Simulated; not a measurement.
# linear Rb chain: period, moment and channels by functional, part 3 of 4

Wanted: the relaxed geometry and the open channels of the linear Rb chain, by several methods.

DFT PBE, plane waves, PAW; relaxation of a chain's period (the session's first sound run).

So far, conductance of the lead as this run defines it (G₀): step 3 (the wire at its relaxed period, level PBE, k-mesh 1×1×18) 1.000; step 5 (LDA, another cell, k-mesh 1×1×19) 1.000.

### 7. The wire at its relaxed period, level PBEsol, k-mesh 1×1×18

This step: DFT PBEsol, plane waves, PAW; channels and complex bands of a perfect chain.

The channels are counted again under PBEsol, at the period that it gave.

File input.yaml:

```yaml
crystal:
  lattice:
    - [7.5, 0.0, 0.0]
    - [0.0, 7.5, 0.0]
    - [0.0, 0.0, 4.4972330362]
  atoms:
    - { symbol: Rb, position: [0.5, 0.5, 0.0] }
kpoints:
  mp_grid: { grid: [1, 1, 18] }
  band_path: { path: ["Γ", Z], npoints: 60 }
scf:
  occupations: { method: fermi_dirac, width: 0.05 }
hamiltonian:
  xc: pbesol
output:
  transmission:
    e_range: [-2, 2]
    de: 0.035
    kmesh: [1, 1]
    reduced_basis: true
    leads: [[0, 0]]
  dos: { projected: true, e_range: [-6, 4] }
```

Started as:

```sh
> dft run input.yaml --threads 4 --pin off --max-ram 8192MiB --backend cpu --events-out ev --progress --plain --runs-dir out
```

Numbers of over 12 decimals in the logs are rounded to 6 here.

The log of the run:

```text
[...]
Crystal: 1 atoms, lattice volume = 252.969 Å³
Basis set: ecut = 420 eV, 4975 PW (Γ)
Bands: 9, of which v1, the nominal top of the filled ones, is band 5 counted from 1 (4 counted from 0)
Symmetry: 16 space group operations
[...]
k-points: 10 of 18
[...]
Fermi energy:    -1.162980 eV
[...]
--- Band table (eV; the first three rows and the last of 10) ---
[...]
--- Transmission ---
  basis      : 497 plane waves across, 6 finite elements along
  points     : 1, standing for a mesh of 1 x 1
[...]
crystal 0  : Rb1, at the sites [0, 0], period 4.4972 Å: whole cells are its period
[...]
filled         : 5.3 meV over the level at which it is neutral
    channels       : 1.000000e0 a spin
[...]
[key lines of the parts left out:]
SCF converged after 6 iterations
Free energy (F): -3216.851592 eV
```

It took 8 s on 4 threads of Arm Neoverse V2, shared host; peak memory 0.46 GiB; 28 s of CPU time.

At the computed energy nearest the Fermi level there are 1 channel a spin, and the thermal average gives 1.000 G₀.

### 8. The relaxed wire

This step: DFT RPBE, plane waves, PAW; relaxation of a chain's period.

The relaxation is repeated under another functional. RPBE strengthens the exchange enhancement and tends to longer, weaker bonds than PBE.

File input.yaml:

```yaml
crystal:
  lattice:
    - [7.5, 0.0, 0.0]
    - [0.0, 7.5, 0.0]
    - [0.0, 0.0, 4.092]
  atoms:
    - { symbol: Rb, position: [0.5, 0.5, 0.0], spin: 0.5 }
magnetization:
  spin_polarized: true
kpoints:
  mp_grid: { grid: [1, 1, 20] }
scf:
  occupations: { method: fermi_dirac, width: 0.05 }
hamiltonian:
  xc: rpbe
relax:
  cell: { fix: [a, b, alpha, beta, gamma] }
  max_steps: 60
```

The log of the run:

```text
[...]
Crystal: 1 atoms, lattice volume = 230.175 Å³
Basis set: ecut = 420 eV, 4493 PW (Γ), exchange–correlation on 108×108×60 points (8 copies of the dense FFT grid, shifted against one another)
Bands: 9, of which v1, the nominal top of the filled ones, is band 5 counted from 1 (4 counted from 0)
Symmetry: 16 space group operations
[...]
-0.462352       0.000000       0.000000
        0.000000      -0.462352       0.000000
        0.000000       0.000000       0.005872
  P = ⅓ Tr σ = -0.3063 GPa (-3.063 kbar)
--- Relaxed structure (6 steps of the walk, 6 accepted, 1 SCFs on fresh bases) ---
[...]
cell:  # Å, volume = 264.8599 Å³
    - [7.5, 0.0, 0.0]
    - [0.0, 7.5, 0.0]
    - [0.0, 0.0, 4.708620]
  atoms:
    - { symbol: Rb, position: [0.500000, 0.500000, 0.0] }
[key lines of the parts left out:]
SCF converged after 6 iterations
Magnetization: -0.0000 μB (4.5000 up, 4.5000 down)
Free energy (F): -3274.085425 eV
Fermi energy:    -1.114395 eV
```

Run time: 5.9 s. Hardware: 4 threads; peak memory 0.44 GiB; 21 s of CPU time.

The steps of the relaxation:

```
step  energy less that of the first step (eV)  largest force component (eV/Å)  pressure (GPa)  volume (Å³)
   1                                   0.0000                          0.0000           -0.16       230.17
   2                                  -0.0080                          0.0000           -0.17       232.31
   3                                  -0.0390                          0.0000           -0.23       243.54
   4                                  -0.0547                          0.0000           -0.28       254.76
   5                                  -0.0584                          0.0000           -0.30       261.40
   6                                  -0.0589                          0.0000           -0.31       264.86
  7*                                  -0.0590                          0.0000           -0.31       264.86
```

Relaxation steps marked * repeat the geometry before them on a plane-wave basis chosen anew for their cell, so energy and pressure can jump there.

```
cell as run  before  after   change
      c (Å)   4.092  4.709  +15.1 %
```

Final coordinates:

```
Rb
1.0
     7.50000    0.00000    0.00000
     0.00000    7.50000    0.00000
     0.00000    0.00000    4.70862
Rb
1
Direct
  0.50000 0.50000 0.00000
```

The cell's length comes to 4.709 Å, +3.5 % against the first run, with no moment. That is +15 % against the start, more than a small adjustment.

The cell grew by 15.1 % in its periodic edges.

### 9. The wire at its relaxed period, level RPBE, k-mesh 1×1×17

This step: DFT RPBE, plane waves, PAW; channels and complex bands of a perfect chain.

The channels are counted again under RPBE, at the period that it gave.

File input.yaml:

```yaml
crystal:
  lattice:
    - [7.5, 0.0, 0.0]
    - [0.0, 7.5, 0.0]
    - [0.0, 0.0, 4.7086202877]
  atoms:
    - { symbol: Rb, position: [0.5, 0.5, 0.0] }
kpoints:
  mp_grid: { grid: [1, 1, 17] }
  band_path: { path: ["Γ", Z], npoints: 60 }
scf:
  occupations: { method: fermi_dirac, width: 0.05 }
hamiltonian:
  xc: rpbe
output:
  transmission:
    e_range: [-2, 2]
    de: 0.035
    kmesh: [1, 1]
    reduced_basis: true
    leads: [[0, 0]]
  dos: { projected: true, e_range: [-6, 4] }
```

The log of the run:

```text
[...]
Crystal: 1 atoms, lattice volume = 264.860 Å³
Basis set: ecut = 420 eV, 5191 PW (Γ)
Bands: 9, of which v1, the nominal top of the filled ones, is band 5 counted from 1 (4 counted from 0)
Symmetry: 16 space group operations
[...]
k-points: 9 of 17
[...]
Fermi energy:    -1.122212 eV
[...]
--- Band table (eV; the first three rows and the last of 9) ---
[...]
--- Transmission ---
  basis      : 497 plane waves across, 6 finite elements along
  points     : 1, standing for a mesh of 1 x 1
[...]
crystal 0  : Rb1, at the sites [0, 0], period 4.7086 Å: whole cells are its period
[...]
filled         : 6.3 meV under the level at which it is neutral
    channels       : 1.000000e0 a spin
[...]
[key lines of the parts left out:]
SCF converged after 7 iterations
Free energy (F): -3274.085662 eV
```

The job ended after 8.8 s (4 threads; peak memory 0.46 GiB; 30 s of CPU time).

At the computed energy nearest the Fermi level there are 1 channel a spin, and the thermal average gives 1.000 G₀.

### 10. Side by side

Times are for 4 threads of Arm Neoverse V2, shared host. The runs compared:

```
no.   level  conductance of the lead as this run defines it (G₀)   time  memory (GiB)
  1     PBE                                               1.0000  8.2 s          0.46
  2     LDA                                               1.0000  7.6 s          0.43
  3  PBEsol                                               1.0000    8 s          0.46
  4    RPBE                                               1.0000  8.8 s          0.46
```

The runs together. Open channels of the lead against energy, zero at the Fermi level:

```
energy (eV)  PBE  LDA  PBEsol  RPBE
     -0.810    0    0       0     0
     -0.600    0    1       0     0
     -0.390    1    1       1     1
     -0.215    1    1       1     1
     -0.005    1    1       1     1
      0.205    1    1       1     1
      0.415    1    1       1     1
      0.590    1    1       1     1
      0.800    1    1       1     1
      1.010    1    1       1     1
      1.185    1    1       1     1
      1.395    1    1       1     1
      1.605    1    0       1     1
      1.815    1    1       1     1
```

### 11. The relaxed wire, cutoff 630 eV

This step: DFT PBE, plane waves, norm-conserving; relaxation of a chain's period.

The same functional on other atomic datasets tests how far the result hangs on the treatment of the cores. Against the first PBE run of this kind, the cutoff is 630 eV against 420.

File input.yaml:

```yaml
crystal:
  lattice:
    - [7.5, 0.0, 0.0]
    - [0.0, 7.5, 0.0]
    - [0.0, 0.0, 4.092]
  atoms:
    - { symbol: Rb, position: [0.5, 0.5, 0.0], spin: 0.5 }
magnetization:
  spin_polarized: true
kpoints:
  mp_grid: { grid: [1, 1, 20] }
scf:
  occupations: { method: fermi_dirac, width: 0.05 }
hamiltonian:
  xc: pbe
  pseudopotentials: { kind: nc, accuracy: standard }
relax:
  cell: { fix: [a, b, alpha, beta, gamma] }
  max_steps: 60
```

The log of the run:

```text
[...]
Crystal: 1 atoms, lattice volume = 230.175 Å³
Basis set: ecut = 630 eV, 8333 PW (Γ), exchange–correlation on 128×128×72 points (8 copies of the dense FFT grid, shifted against one another)
Bands: 9, of which v1, the nominal top of the filled ones, is band 5 counted from 1 (4 counted from 0)
Symmetry: 16 space group operations
[...]
-0.488586       0.000000      -0.000000
        0.000000      -0.488586       0.000000
       -0.000000       0.000000       0.003064
  P = ⅓ Tr σ = -0.3247 GPa (-3.247 kbar)
--- Relaxed structure (7 steps of the walk, 7 accepted, 2 SCFs on fresh bases) ---
[...]
cell:  # Å, volume = 256.1692 Å³
    - [7.5, 0.0, 0.0]
    - [0.0, 7.5, 0.0]
    - [0.0, 0.0, 4.554119]
  atoms:
    - { symbol: Rb, position: [0.5, 0.5, 0.0] }
[key lines of the parts left out:]
SCF converged after 6 iterations
Magnetization: 0.0000 μB (4.5000 up, 4.5000 down)
Free energy (F): -734.704714 eV
Fermi energy:    -1.146552 eV
```

It took 11 s on 4 threads; peak memory 0.57 GiB.

The cell's length comes to 4.554 Å, +0.2 % against the first run, with no moment.

### 12. Relaxing the period

This step: DFT PBE, plane waves, PAW; relaxation of a chain's period.

No moment formed, so a run without spin should agree; this checks it and saves time.

input.yaml, the sections that differ from step 11:

```yaml
crystal:
  lattice:
    - [7.5, 0.0, 0.0]
    - [0.0, 7.5, 0.0]
    - [0.0, 0.0, 4.092]
  atoms:
    - { symbol: Rb, position: [0.5, 0.5, 0.0] }
hamiltonian:
  xc: pbe
# kpoints, scf, relax: as in step 11
# magnetization: removed
```

The log of the run:

```text
[...]
Crystal: 1 atoms, lattice volume = 230.175 Å³
Basis set: ecut = 420 eV, 4493 PW (Γ), exchange–correlation on 108×108×60 points (8 copies of the dense FFT grid, shifted against one another)
Bands: 9, of which v1, the nominal top of the filled ones, is band 5 counted from 1 (4 counted from 0)
Symmetry: 16 space group operations
[...]
k-points: 11 of 20
[...]
--- Stress (GPa, compression-positive) ---
       -0.489402       0.000000       0.000000
        0.000000      -0.489402       0.000000
        0.000000       0.000000       0.008183
  P = ⅓ Tr σ = -0.3235 GPa (-3.235 kbar)
--- Relaxed structure (5 steps of the walk, 5 accepted, 1 SCFs on fresh bases) ---
[...]
cell:  # Å, volume = 255.7834 Å³
    - [7.5, 0.0, 0.0]
    - [0.0, 7.5, 0.0]
    - [0.0, 0.0, 4.547260]
  atoms:
    - { symbol: Rb, position: [0.5, 0.5, 0.0] }
[key lines of the parts left out:]
SCF converged after 6 iterations
Free energy (F): -3267.250714 eV
Fermi energy:    -1.156915 eV
```

The job ended after 2.1 s (4 threads; peak memory 0.4 GiB).

The cell's length comes to 4.547 Å, -0.0 % against the first run, with spin left out.

### 13. Side by side

Times are for 4 threads of Arm Neoverse V2, shared host. The series side by side:

```
no.          level  cell length along the wire (Å)   time  memory (GiB)
  1            PBE                           4.547  4.9 s          0.44
  2            LDA                           4.312  3.1 s          0.38
  3         PBEsol                           4.497  4.5 s          0.43
  4           RPBE                           4.709  5.9 s          0.44
  5  PBE, NC files                           4.554   11 s          0.57
  6   PBE, no spin                           4.547  2.1 s           0.4
```

### 14. With spin-orbit coupling

This step: DFT PBE, plane waves, fully relativistic PAW; channels of a perfect chain with spin-orbit coupling.

Spin-orbit coupling mixes the spins and splits bands that cross or touch without it, so it can open or close channels. Fully relativistic datasets take the place of the scalar ones. The window is narrow, since spinor matrices are twice as large.

File input.yaml:

```yaml
crystal:
  lattice:
    - [7.5, 0.0, 0.0]
    - [0.0, 7.5, 0.0]
    - [0.0, 0.0, 4.547263153]
  atoms:
    - { symbol: Rb, position: [0.5, 0.5, 0.0] }
kpoints:
  mp_grid: { grid: [1, 1, 18] }
  band_path: { path: ["Γ", Z], npoints: 60 }
scf:
  occupations: { method: fermi_dirac, width: 0.05 }
hamiltonian:
  xc: pbe
  pseudopotentials: { kind: paw_fr }
output:
  transmission:
    e_range: [-0.42, 0.42]
    de: 0.035
    kmesh: [1, 1]
    reduced_basis: false
    leads: [[0, 0]]
magnetization:
  noncollinear: true
  spin_orbit: true
```

The log of the run:

```text
[...]
non-collinear run that drives no moment, with spin-orbit: no starting moment large enough to seed its density (crystal.atoms[].spin), no starting occupations that ask for one, no magnetisation constraint and no magnetic field, so the semilocal B_xc is pinned to zero
Crystal: 1 atoms, lattice volume = 255.784 Å³
Basis set: ecut = 420 eV, 5039 PW (Γ)
Bands: 18, of which v1, the nominal top of the filled ones, is band 9 counted from 1 (8 counted from 0)
Symmetry: 16 space group operations + 16 with time reversal
[...]
k-points: 10 of 18
Projection manifold: j_resolved (fully-relativistic pseudo-atomic orbitals)
[...]
SCF iter   1: F=—  HF=-3267.754837 eV  |F-HF|=—  |Δ(HF+E_count)|=         —  Δρ=1.65e-3  dr2=3.55e-2  dr2_m=0.00e0 (ungated)  ethr=3.10e-3  |M|=0.00e0 ∫|m|=0.00e0 μB  |m|>n=0.0e0 m-floor=0.0e0 τ_xc=0.0e0  β_m=0.30  ⟨swp⟩=8.1  Hψ=592  notcnv=0
[...]
SCF iter   7: F=-3267.763865 eV  HF=-3267.763865 eV  |F-HF|=1.82e-9  |Δ(HF+E_count)|=   1.14e-7  Δρ=1.25e-6  dr2=2.06e-8  dr2_m=0.00e0 (ungated)  ethr=1.11e-9  |M|=0.00e0 ∫|m|=0.00e0 μB  |m|>n=0.0e0 m-floor=0.0e0 τ_xc=0.0e0  ⟨swp⟩=7.9  Hψ=426  notcnv=0
SCF 1 converged in 7 iterations: F = -3267.763865 eV  dr2 = 2.06e-8
[...]
transmission: 8 of 8 steps passed
SCF converged after 7 iterations
Magnetization: |M| = 0.0000 μB,  M = (+0.0000, +0.0000, +0.0000) μB
Absolute magnetization: 0.0000 μB (∫|m|)
  site 0: m = (+0.0000, +0.0000, +0.0000) μB, |m| = 0.0000 μB  (R = 1.88 Å)
Free energy (F): -3267.763865 eV
[...]
Internal energy: -3267.757282 eV  (E = F + TS)
E sigma→0 (E₀):  -3267.760574 eV
Entropy (-TS):   -0.006583 eV (-6.583 meV/atom)
Fermi energy:    -1.152452 eV
[...]
--- Band table (eV; the first three rows and the last of 10) ---
  k-point 0: bands = [... 5 lower, -14.1092, -14.0647, -14.0647, -1.7233, -1.7233, 0.8916, 0.8916, 0.9460, ... 5 higher]
  k-point 1: bands = [... 5 lower, -14.1088, -14.0675, -14.0675, -1.6941, -1.6941, 0.9237, 0.9237, 0.9667, ... 5 higher]
  k-point 2: bands = [... 5 lower, -14.1075, -14.0756, -14.0756, -1.6074, -1.6074, 1.0182, 1.0182, 1.0287, ... 5 higher]
  k-point 9: bands = [... 5 lower, -14.1521, -14.0945, -14.0945, 0.2713, 0.2713, 0.3335, 0.3335, 1.4163, ... 5 higher]
--- Transmission ---
  basis      : 497 plane waves across, 8 finite elements along
  points     : 1, standing for a mesh of 1 x 1
[...]
crystal 0  : Rb1, at the sites [0, 0], period 4.5473 Å: whole cells are its period
[...]
filled         : 5.2 meV over the level at which it is neutral
    channels       : 2.000000e0 of both spins
[...]
```

Run time: 4.6 min. Hardware: 4 threads; peak memory 4.1 GiB; 16 min of CPU time.

Numbers from this step:

| Item | Value |
| --- | --- |
| energy at zero smearing | -3267.7606 eV |
| channels at the energy nearest the Fermi level, both spins | 2 |

The open channels of the lead, both spins stays at 2 for energy from -0.42 to 0.42 eV.

The slowest values at each energy, most degenerate partners merged, listed up to 1.5 1/Å. Im kz of the slowest decaying states against energy, zero at the Fermi level:

```
energy (eV)  decay 1 (Å⁻¹)  decay 2 (Å⁻¹)  decay 3 (Å⁻¹)  decay 4 (Å⁻¹)
     -0.420          0.648          0.830          0.862          0.874
     -0.385          0.643          0.824          0.858          0.870
     -0.350          0.639          0.818          0.855          0.867
     -0.315          0.634          0.812          0.851          0.863
     -0.280          0.629          0.807          0.848          0.860
     -0.245          0.624          0.801          0.844          0.856
     -0.210          0.619          0.795          0.841          0.853
     -0.175          0.614          0.789          0.837          0.849
     -0.140          0.609          0.783          0.834          0.845
     -0.105          0.604          0.777           0.83          0.842
     -0.070          0.598          0.771          0.826          0.838
     -0.035          0.593          0.765          0.823          0.835
      0.000          0.588          0.759          0.819          0.831
      0.035          0.583          0.752          0.815          0.827
      0.070          0.578          0.746          0.811          0.823
      0.105          0.573          0.740          0.808          0.820
      0.140          0.567          0.733          0.804          0.816
      0.175          0.562          0.727          0.800          0.812
      0.210          0.557          0.720          0.796          0.808
      0.245          0.551          0.714          0.792          0.804
      0.280          0.546          0.707          0.788          0.800
      0.315          0.540          0.700          0.784          0.796
      0.350          0.535          0.694          0.780          0.792
      0.385          0.529          0.687          0.776          0.788
      0.420          0.524          0.680          0.772          0.784
```

(Part 3 of 4 ends here.)

[Logs are printed without paths, hosts, clocks, repeated set-up lines and the standing remarks that a program may print on its own settings, such as how far it seeks lower states.]

[Hosts, paths, dates, database ids (printed as entryN), source tags and the programs' standing remarks are cut or masked in the printed files.]
